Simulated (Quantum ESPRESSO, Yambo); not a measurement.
# A GW chain in Yambo: WS2 (2H monolayer), part 2 of 3

How does a plane-wave GW calculation on WS2 (2H monolayer) run from the first input to the gap?

Quantum ESPRESSO 7.5 and Yambo 5.3.0; PBE and many-body steps on it, plane waves. Known limits of the many-body steps: not at the basis limit; no spin-orbit coupling.

So far. Step 3 (Ground state): The gap is direct, at (0.333, 0.333, 0.000).

## Step 4: Bands along the symmetry lines

Level of this step: DFT, PBE, plane waves, norm-conserving pseudopotentials (Quantum ESPRESSO).

Levels along a band path, at the cheap level, show where the edges lie and whether the meshes to come will hold them.

Contents of pw.in:

```
&control
  calculation = 'bands'
  prefix = 'x'
  outdir = 'o'
  pseudo_dir = 'pseudo'
/
&system
  ibrav = 0
  nat = 3
  ntyp = 2
  ecutwfc = 62.0
  nbnd = 19
  force_symmorphic = .true.
/
&electrons
  conv_thr = 1e-9
  electron_maxstep = 80
  diago_full_acc = .true.
  diago_thr_init = 5e-6
/
ATOMIC_SPECIES
  W 183.84 W.upf
  S 32.06 S.upf
CELL_PARAMETERS angstrom
  3.1869307851 0.0000000002 0.0000000000
  -1.5934653927 2.7599630198 0.0000000000
  0.0000000000 0.0000000000 16.0000000000
ATOMIC_POSITIONS crystal
  W 0.3333333333 0.6666666667 0.5000000000
  S 0.6666666667 0.3333333333 0.5982130861
  S 0.6666666667 0.3333333333 0.4017869139
K_POINTS crystal
  25
  0.00000000 0.00000000 0.00000000 1
  0.06250000 0.00000000 0.00000000 1
  0.12500000 0.00000000 0.00000000 1
  0.18750000 0.00000000 0.00000000 1
  0.25000000 0.00000000 0.00000000 1
  0.31250000 0.00000000 0.00000000 1
  0.37500000 0.00000000 0.00000000 1
  0.43750000 0.00000000 0.00000000 1
  0.50000000 0.00000000 0.00000000 1
  0.47916667 0.04166667 0.00000000 1
  0.45833333 0.08333333 0.00000000 1
  0.43750000 0.12500000 0.00000000 1
  0.41666666 0.16666666 0.00000000 1
  0.39583333 0.20833333 0.00000000 1
  0.37500000 0.25000000 0.00000000 1
  0.35416666 0.29166666 0.00000000 1
  0.33333333 0.33333333 0.00000000 1
  0.29166666 0.29166666 0.00000000 1
  0.25000000 0.25000000 0.00000000 1
  0.20833333 0.20833333 0.00000000 1
  0.16666666 0.16666666 0.00000000 1
  0.12500000 0.12500000 0.00000000 1
  0.08333333 0.08333333 0.00000000 1
  0.04166667 0.04166667 0.00000000 1
  0.00000000 0.00000000 0.00000000 1
```

Started as:

```sh
OMP_NUM_THREADS=1 mpirun -n 16 pw.x -nk 16 -in pw.in > pw.out
```

What it wrote:

```text
[banner, memory and clock lines left out]
Program PWSCF v.7.5 starts

     Atomic positions and unit cell read from directory:
     o/x.save/

     Message from routine setup:
     using ibrav=0 with symmetry is DISCOURAGED, use correct ibrav instead

     G-vector sticks info

     bravais-lattice index     =            0
     lattice parameter (alat)  =       6.0224  a.u.
     unit-cell volume          =     949.7132 (a.u.)^3
     number of atoms/cell      =            3
     number of atomic types    =            2
     number of electrons       =        26.00
     number of Kohn-Sham states=           19
     kinetic-energy cutoff     =      62.0000  Ry
     charge density cutoff     =     248.0000  Ry
     Exchange-correlation= PBE
                           (   1   4   3   4   0   0   0)

     celldm(1)=   6.022426  celldm(2)=   0.000000  celldm(3)=   0.000000
     celldm(4)=   0.000000  celldm(5)=   0.000000  celldm(6)=   0.000000

     crystal axes: (cart. coord. in units of alat)
               a(1) = (   1.000000   0.000000   0.000000 )
               a(2) = (  -0.500000   0.866025   0.000000 )
               a(3) = (   0.000000   0.000000   5.020504 )

     reciprocal axes: (cart. coord. in units 2 pi/alat)
               b(1) = (  1.000000  0.577350 -0.000000 )
               b(2) = ( -0.000000  1.154701  0.000000 )
               b(3) = (  0.000000 -0.000000  0.199183 )
     Pseudo is Norm-conserving + core correction, Zval = 14.0
     Generated using ONCVPSP code by D. R. Hamann
     Using radial grid of 1396 points,  8 beta functions with:
     Pseudo is Norm-conserving + core correction, Zval =  6.0
     Generated using ONCVPSP code by D. R. Hamann
     Using radial grid of 1146 points,  6 beta functions with:
     W                14.00   183.84000     W ( 1.00)
     S                 6.00    32.06000     S ( 1.00)

     12 Sym. Ops. (no inversion) found

   Cartesian axes

     site n.     atom                  positions (alat units)
         1        W      tau(   1) = (  -0.0000000   0.5773503   2.5102522  )
         2        S      tau(   2) = (   0.5000000   0.2886751   3.0033314  )
         3        S      tau(   3) = (   0.5000000   0.2886751   2.0171730  )

     number of k points=    25
                       cart. coord. in units 2pi/alat
        k(    1) = (   0.0000000   0.0000000   0.0000000), wk =   0.0800000
        k(    2) = (   0.0625000   0.0360844   0.0000000), wk =   0.0800000
        k(    3) = (   0.1250000   0.0721688   0.0000000), wk =   0.0800000
[...]
[... 13 further rows ...]
        k(   24) = (   0.0416667   0.0721688   0.0000000), wk =   0.0800000
        k(   25) = (   0.0000000   0.0000000   0.0000000), wk =   0.0800000

     Dense  grid:    62407 G-vectors     FFT dimensions: (  32,  32, 160)

     The potential is recalculated from file :
     o/x.save/charge-density

     Starting wfcs are   18 randomized atomic wfcs +    1 random wfcs

     Band Structure Calculation

     End of band structure calculation

          k = 0.0000 0.0000 0.0000 (  7833 PWs)   bands (ev):

   -73.4103 -37.6400 -37.4886 -37.4886 -14.0833 -12.4618  -5.6711  -2.1899
    -2.1899  -1.4559  -0.9676  -0.9676   0.6068   3.5180   3.5180   3.6644
     3.6644   5.5754   6.2014

          k = 0.0625 0.0361 0.0000 (  7839 PWs)   bands (ev):

   -73.4096 -37.6377 -37.5013 -37.4915 -14.0192 -12.4381  -5.5937  -2.3622
[...]
3.6407   5.7608   6.4073

          k = 0.1250 0.0722 0.0000 (  7867 PWs)   bands (ev):

[...]
3.9550   6.1011   6.4901

[...]
k = 0.0417 0.0722 0.0000 (  7841 PWs)   bands (ev):

[...]
3.6836   5.8107   6.2906

          k = 0.0000 0.0000 0.0000 (  7833 PWs)   bands (ev):

   -73.4103 -37.6400 -37.4886 -37.4886 -14.0833 -12.4618  -5.6711  -2.1899
    -2.1899  -1.4559  -0.9676  -0.9676   0.6068   3.5180   3.5180   3.6644
     3.6644   5.5754   6.2014

     XML data file, pseudopotentials, collected wavefunctions
```

Wall time 4.2 s (16 MPI ranks of Arm Neoverse V1, shared host); peak memory 1.1 GiB.

Numbers from this step:

| Quantity | Value |
| --- | --- |
| gap | 1.811 eV |
| k of the valence top | 0.3333, 0.3333, 0 |
| k of the conduction bottom | 0.3333, 0.3333, 0 |
| least direct gap | 1.811 eV |

The gap is 1.811 eV, as in the run before at this level.

Electronic bands along the path, in eV, zero at the top of the highest filled band:

```tsv
point	band 10	band 11	band 12	band 13	band 14	band 15	band 16	band 17
Γ	-2.10	-1.62	-1.62	-0.04	2.87	2.87	3.02	3.02
halfway	-2.67	-2.01	-1.65	-0.85	2.31	2.53	3.14	4.07
M	-3.39	-2.12	-1.28	-0.92	2.84	3.28	4.03	4.69
halfway	-3.42	-2.79	-2.14	-0.43	2.52	3.54	3.81	4.75
K	-3.88	-3.23	-2.37	0.00	1.81	3.33	4.01	5.49
halfway	-3.42	-2.27	-1.37	-0.85	2.02	2.78	2.97	4.52
Γ	-2.10	-1.62	-1.62	-0.04	2.87	2.87	3.02	3.02
```

## Step 5: Empty states on the mesh, 9×9×1 mesh, 109 bands

The sums over transitions need many empty states on a uniform mesh; this step solves for them.

Contents of pw.in:

```
&control
  calculation = 'nscf'
  prefix = 'x'
  outdir = 'o'
  pseudo_dir = 'pseudo'
/
&system
  ibrav = 0
  nat = 3
  ntyp = 2
  ecutwfc = 62.0
  nbnd = 109
  force_symmorphic = .true.
/
&electrons
  conv_thr = 1e-9
  electron_maxstep = 80
  diago_full_acc = .true.
  diago_thr_init = 5e-6
/
ATOMIC_SPECIES
  W 183.84 W.upf
  S 32.06 S.upf
CELL_PARAMETERS angstrom
  3.1869307851 0.0000000002 0.0000000000
  -1.5934653927 2.7599630198 0.0000000000
  0.0000000000 0.0000000000 16.0000000000
ATOMIC_POSITIONS crystal
  W 0.3333333333 0.6666666667 0.5000000000
  S 0.6666666667 0.3333333333 0.5982130861
  S 0.6666666667 0.3333333333 0.4017869139
K_POINTS automatic
  9 9 1 0 0 0
```

Started as:

```sh
OMP_NUM_THREADS=1 mpirun -n 16 pw.x -nk 4 -in pw.in > pw.out
```

What it wrote:

```text
[banner, memory and clock lines left out]
Program PWSCF v.7.5 starts

     Atomic positions and unit cell read from directory:
     o/x.save/

     Message from routine setup:
     using ibrav=0 with symmetry is DISCOURAGED, use correct ibrav instead

     bravais-lattice index     =            0
     lattice parameter (alat)  =       6.0224  a.u.
     unit-cell volume          =     949.7132 (a.u.)^3
     number of atoms/cell      =            3
     number of atomic types    =            2
     number of electrons       =        26.00
     number of Kohn-Sham states=          109
     kinetic-energy cutoff     =      62.0000  Ry
     charge density cutoff     =     248.0000  Ry
     Exchange-correlation= PBE
                           (   1   4   3   4   0   0   0)

     celldm(1)=   6.022426  celldm(2)=   0.000000  celldm(3)=   0.000000
     celldm(4)=   0.000000  celldm(5)=   0.000000  celldm(6)=   0.000000

     crystal axes: (cart. coord. in units of alat)
               a(1) = (   1.000000   0.000000   0.000000 )
               a(2) = (  -0.500000   0.866025   0.000000 )
               a(3) = (   0.000000   0.000000   5.020504 )

     reciprocal axes: (cart. coord. in units 2 pi/alat)
               b(1) = (  1.000000  0.577350 -0.000000 )
               b(2) = ( -0.000000  1.154701  0.000000 )
               b(3) = (  0.000000 -0.000000  0.199183 )
     Pseudo is Norm-conserving + core correction, Zval = 14.0
     Generated using ONCVPSP code by D. R. Hamann
     Using radial grid of 1396 points,  8 beta functions with:
     Pseudo is Norm-conserving + core correction, Zval =  6.0
     Generated using ONCVPSP code by D. R. Hamann
     Using radial grid of 1146 points,  6 beta functions with:
     W                14.00   183.84000     W ( 1.00)
     S                 6.00    32.06000     S ( 1.00)

     12 Sym. Ops. (no inversion) found

   Cartesian axes

     site n.     atom                  positions (alat units)
         1        W      tau(   1) = (  -0.0000000   0.5773503   2.5102522  )
         2        S      tau(   2) = (   0.5000000   0.2886751   3.0033314  )
         3        S      tau(   3) = (   0.5000000   0.2886751   2.0171730  )

     number of k points=    12
                       cart. coord. in units 2pi/alat
        k(    1) = (   0.0000000   0.0000000   0.0000000), wk =   0.0246914
        k(    2) = (  -0.0000000   0.1283001   0.0000000), wk =   0.1481481
        k(    3) = (  -0.0000000   0.2566001   0.0000000), wk =   0.1481481
[...]
k(   11) = (   0.2222222   0.5132002   0.0000000), wk =   0.2962963
        k(   12) = (   0.3333333   0.5773503   0.0000000), wk =   0.0493827

     Dense  grid:    62407 G-vectors     FFT dimensions: (  32,  32, 160)

     The potential is recalculated from file :
     o/x.save/charge-density

     Starting wfcs are   18 randomized atomic wfcs +   91 random wfcs

     Band Structure Calculation

     End of band structure calculation

          k = 0.0000 0.0000 0.0000 (  7833 PWs)   bands (ev):

   -73.4103 -37.6400 -37.4886 -37.4886 -14.0833 -12.4618  -5.6711  -2.1899
    -2.1899  -1.4559  -0.9676  -0.9676   0.6068   3.5180   3.5180   3.6644
     3.6644   5.5754   6.1880   6.2014   7.5642   9.2387   9.3798  10.9645
[...]
41.0583  41.7926  42.8195  42.8195  43.4683

          k =-0.0000 0.1283 0.0000 (  7865 PWs)   bands (ev):

[...]
41.7446  41.8426  42.5198  42.9616  43.1922

          k =-0.0000 0.2566 0.0000 (  7883 PWs)   bands (ev):

[...]
36.3458  37.1916  37.3157  37.6376  38.0104  38.1487  38.8715  39.0664
    39.2579  39.5277  39.8244  40.4976  41.2305  41.4651  41.8074  42.5756
    42.7327  43.3406  43.6437  43.6530  43.7483

          k =-0.0000 0.3849 0.0000 (  7849 PWs)   bands (ev):

     [... further k-points ...]

     highest occupied, lowest unoccupied level (ev):     0.6479    2.4592

     XML data file, pseudopotentials, collected wavefunctions
```

Wall time 10 s (16 MPI ranks); peak memory 1 GiB; 2.3 min of CPU time.

Numbers from this step:

```
gap                                                           : 1.811 eV
k of the valence top                                          : 0.3333, 0.3333, 0
k of the conduction bottom                                    : 0.3333, 0.3333, 0
least direct gap                                              : 1.811 eV
k points computed                                             : 12
lowest point of the top converged band, above the valence top : 42.54 eV
```

On this mesh the gap is 1.811 eV.

## Step 6: Conversion and set-up

This step: Yambo 5.3.0; conversion and set-up on PBE, plane waves, norm-conserving pseudopotentials.

The states are converted to the many-body program's format and the q mesh is built.

Started as:

```sh
(cd o/x.save; p2y > p2y.log; mv SAVE ../..); yambo > setup.log
```

What it wrote:

```text
 Yambo, version 5.3.0

 [02] CORE Variables Setup
 =========================

  [02.01] Unit cells
  ==================

  Cell kind             :  HCP
  Atoms in the cell     :  W  S
  number of W  atoms    :  1
  number of S  atoms    :  2

  List of atomic masses
  Mass of W     :  183.8400
  Mass of S     :  32.06000

  List of atomic coordinates    : [cc]
  W1       : -0.49009E-09   3.4770       15.118      order 1
  S1       :   3.01121   1.73852  18.08734  order 2
  S2       :   3.01121   1.73852  12.14828  order 3

  Alat factors          :   6.02243   5.21557  30.23562 [a.u.]
  Direct lattice volume :  949.7132 [a.u.]
  Direct lattice vectors:  A[ 1 ]  A[ 2 ]  A[ 3 ]
   A[ 1 ]:   1.0000      0.72465E-10   0.0000      [iru]
    6.0224      0.37795E-09   0.0000      [cc]
   A[ 2 ]: -0.500000  1.000000  0.000000  [iru]
  -3.011213  5.215574  0.000000  [cc]
   A[ 3 ]:  0.000000  0.000000  1.000000  [iru]
    0.00000   0.00000  30.23562  [cc]

  Recip. lattice volume :  0.261184 [a.u.]
  Recip. lattice vectors:  B[ 1 ]  B[ 2 ]  B[ 3 ]
   B[ 1 ]:  1.000000  0.500000  0.000000  [iku]
   1.043298  0.602348 -0.000000  [cc]
   B[ 2 ]: -0.72465E-10   1.0000       0.0000      [iku]
  -0.75602E-10   1.2047       0.0000      [cc]
   B[ 3 ]:  0.000000  0.000000  1.000000  [iku]
   0.000000 -0.000000  0.207807  [cc]

  [02.02] Symmetries
  ==================

  Inversion symmetry    : yes
  Spatial inversion     : no
  Inversion index       :  13
  K-space Time-reversal : yes
  Magnetic symmetries   : no
  Time-reversal derived K-space symmetries:  13  24
  Group table correct   : yes
  Symmetries units      :  [cc]

   [S  1]:   1.0000      0.38488E-26   0.0000     -0.37836E-16   1.0000       0.0000       0.0000       0.0000       1.0000
   [S  2]:  -1.0000     -0.12551E-09   0.0000     -0.10870E-09   1.0000       0.0000       0.0000       0.0000      -1.0000
   [S  3]: -0.500000  0.866025  0.000000 -0.866025 -0.500000  0.000000  0.000000  0.000000  1.000000
[...]
[S  9]: -0.500000 -0.866025  0.000000  0.866025 -0.500000  0.000000  0.000000  0.000000 -1.000000
   [S 10]: -0.500000  0.866025  0.000000 -0.866025 -0.500000  0.000000  0.000000  0.000000 -1.000000
     [... 12 further rows ...]
   [S*23]: -0.500000 -0.866025 -0.000000 -0.866025  0.500000 -0.000000 -0.000000 -0.000000 -1.000000
   [S*24]: -0.500000  0.866025 -0.000000  0.866025  0.500000 -0.000000 -0.000000 -0.000000 -1.000000

  [02.03] Reciprocal space
  ========================

  nG shells         :  3087
  nG charge         :   62407
  nG WFs            :   9967
  nC WFs            :   7883
  G-vecs. in first 80 shells:  [ Number ]
    1   3   5   7   9  11  17  29  31
    43   55   57   69   81   83   95   97  109
   121  123  129  141  153  165  177  189  191
[...]
767   779   791   803   815   839   851   863
  ...
  Shell energy in first 80 shells:  [ mHa ]
[...]
WF components:   7865
  K [ 3]         [rlu]: -0.21233E-26  0.22222       0.0000
         WF components:   7883
[...]
K [ 8]         [rlu]:  0.111111  0.333333  0.000000
[...]
K [ 9]         [rlu]:  0.111111  0.444444  0.000000
[...]
K [10]         [rlu]:  0.222222  0.222222  0.000000
[...]
K [11]         [rlu]:  0.222222  0.333333  0.000000
         WF components:   7779
  K [12]         [rlu]:  0.333333  0.333333  0.000000
         WF components:   7764

  [02.05] Energies & Occupations
  ==============================

  [X] === General ===
  [X] Electronic Temperature                        :  0.000000  0.000000 [eV K]
  [X] Bosonic    Temperature                        :  0.000000  0.000000 [eV K]
  [X] Finite Temperature mode                       : no
  [X] El. density                                   :  0.18475E+24 [cm-3]
  [X] Fermi Level                                   :  0.647897 [eV]

  [X] === Gaps and Widths ===
  [X] Conduction Band Min                           :  1.811259 [eV]
  [X] Valence Band Max                              :  0.000000 [eV]
  [X] Filled Bands                                  :  13
  [X] Empty Bands                                   :   14  109
  [X] Direct Gap                                    :  1.811259 [eV]
  [X] Direct Gap localized at k                     :  12
  [X] Indirect Gap                                  :  1.811259 [eV]
  [X] Indirect Gap between kpts                     :  12  12
  [X] Last valence band width                       :  1.187908 [eV]
  [X] 1st conduction band width                     :  1.058887 [eV]

  E @ K [ 1]:  [eV]
  -74.05814 -38.28787 -38.13647 -38.13647 -14.73115 -13.10969  -6.31897  -2.83783
[...]
occ @ K [ 1]
[...]
E @ K [ 2]:  [eV]
[...]
occ @ K [ 2]
[...]
E @ K [ 3]:  [eV]
[...]
occ @ K [ 3]
[...]
E @ K [ 8]:  [eV]
[...]
occ @ K [ 8]
[...]
E @ K [ 9]:  [eV]
[...]
occ @ K [ 9]
[...]
E @ K [10]:  [eV]
[...]
occ @ K [10]
[...]
E @ K [11]:  [eV]
[...]
occ @ K [11]
[...]
E @ K [12]:  [eV]
[...]
occ @ K [12]
[...]
0.000000  0.000000  0.000000  0.000000  0.000000  0.000000  0.000000  0.000000
   0.000000  0.000000  0.000000  0.000000  0.000000  0.000000  0.000000  0.000000

 [03] Transferred momenta grid and indexing
 ==========================================

 IBZ Q-points                                      :  12
 BZ  Q-points                                      :   81

 K/Q-points units:
 rlu = crystal or reduced units; cc = cartesian coordinates; iku = interal k-units

 Q [ 1]         [rlu]:  0.000000  0.000000  0.000000
 Q [ 2]         [rlu]: -0.48543E-17  0.11111       0.0000
 Q [ 3]         [rlu]: -0.97086E-17  0.22222       0.0000
[...]
Q [ 8]         [rlu]:  0.111111  0.333333  0.000000
 Q [ 9]         [rlu]:  0.111111  0.444444  0.000000
 Q [10]         [rlu]:  0.222222  0.222222  0.000000
 Q [11]         [rlu]:  0.222222  0.333333  0.000000
 Q [12]         [rlu]:  0.333333  0.333333  0.000000

  [03.01] X indexes
  =================

   [03.01.01] Sigma indexes
   ========================

 [06] Game Over & Game summary
```

(Part 2 of 3 ends here.)

[Paths, hosts, dates, memory and timing lines, banners, echoed tables and standing remarks are left out of the program output.]

[Logs are printed without paths, hosts, clocks, repeated set-up lines and the standing remarks that a program may print on its own settings, such as how far it seeks lower states.]

[Runs of the session that timed out or met a known fault of the program may be left out.]

[Hosts, paths, dates, database ids (printed as entryN), source tags and the programs' standing remarks are cut or masked in the printed files.]
